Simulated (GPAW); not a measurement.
## Ir chain with one bond drawn out by 0.2 Å: current against bias, fitted and tested on a withheld row

System: Ir chain with one bond drawn out by 0.2 Å, 14 Ir in the cell. Cell as run: a = 9.000, b = 9.000, c = 32.400 Å, angles 90.0, 90.0, 90.0°, 14 atoms. From the study “Conductance along a series: an Ir chain with one bond drawn out”.

Method: GPAW LCAO, PAW setups; Landauer transmission from Green's functions with principal layers (ASE), zero bias; GPAW LCAO, PAW setups; Landauer transmission from Green's functions with principal layers (ASE), zero bias (GPAW 26.7.0). Settings shared by all rows: stretch 0.2 Å, DZP basis, PBE, grid spacing 0.2 Å, smearing width 0.1 eV, energies (-2, 2, 0.05) eV, broadening 0.0001 eV, 10 k-points along the leads, period 11.5 Å, temperature 300 K. The geometry was built from estimated bond lengths and not relaxed, so the numbers describe this model structure. The run had no spin polarisation, so a magnetic state, which chains and small molecules with open shells often have, wasn't tested. Spin-orbit coupling is left out, which matters for the heavy atoms here. The currents use the zero-bias T(E) throughout, which holds only while the bias is small against the distance to the nearest feature. Atomic orbitals end short of the vacuum, so tunnelling across a wide gap comes out too low.

Current through one cell, from the zero-bias transmission, 0.2. The runs together.

Results; the value marked ? is withheld:

| bias (V) | current (μA) |
| --- | --- |
| 0.1 | 42.9 |
| 0.2 | 83.4 |
| 0.5 | 196.2 |
| 1 | ? |
| 1.5 | 548.0 |
| 2 | 697.5 |

Choose a law, fit it, and give the withheld current (bias = 1 V).

**Law.** With a transmission fixed at zero bias and a window split evenly, the current is odd in the bias: the first term is the conductance and the next ones follow the change of the transmission across the window. In symbols, I = c1 V + c3 V³ + c5 V⁵, with current in μA.

**Fit.** Least squares on 5 rows gives c1 = 401.623, c3 = -19.98 and c5 = 1.6915.

```csv
bias (V),computed,fit,computed − fit
0.1,42.9,40.14,2.76
0.2,83.4,80.17,3.23
0.5,196.2,198.37,-2.17
1.5,548.0,547.85,0.15
2,697.5,697.53,-0.03
```

In this fit the linear term is a conductance of 5.18 G₀ (G₀ = 77.48 μS).

**Prediction.** At bias = 1 V the law predicts 383.33 μA. The computed value is 377.1 μA, 6.23 below the prediction (1.6 % of it). The row lies between fitted rows, so this is an interpolation. The miss is 2.9 times the rms residual of the fit, 2.13.

The run (GPAW, transmission, PBE, LCAO, Ir, 14 atoms, k-mesh 1×1×3, basis dzp, transverse mesh 1×1) took 4.3 min on 1 thread of Arm Neoverse N1, shared host.

[Logs are printed without paths, hosts, clocks, repeated set-up lines and the standing remarks that a program may print on its own settings, such as how far it seeks lower states.]

[Hosts, paths, dates, database ids (printed as entryN), source tags and the programs' standing remarks are cut or masked in the printed files.]
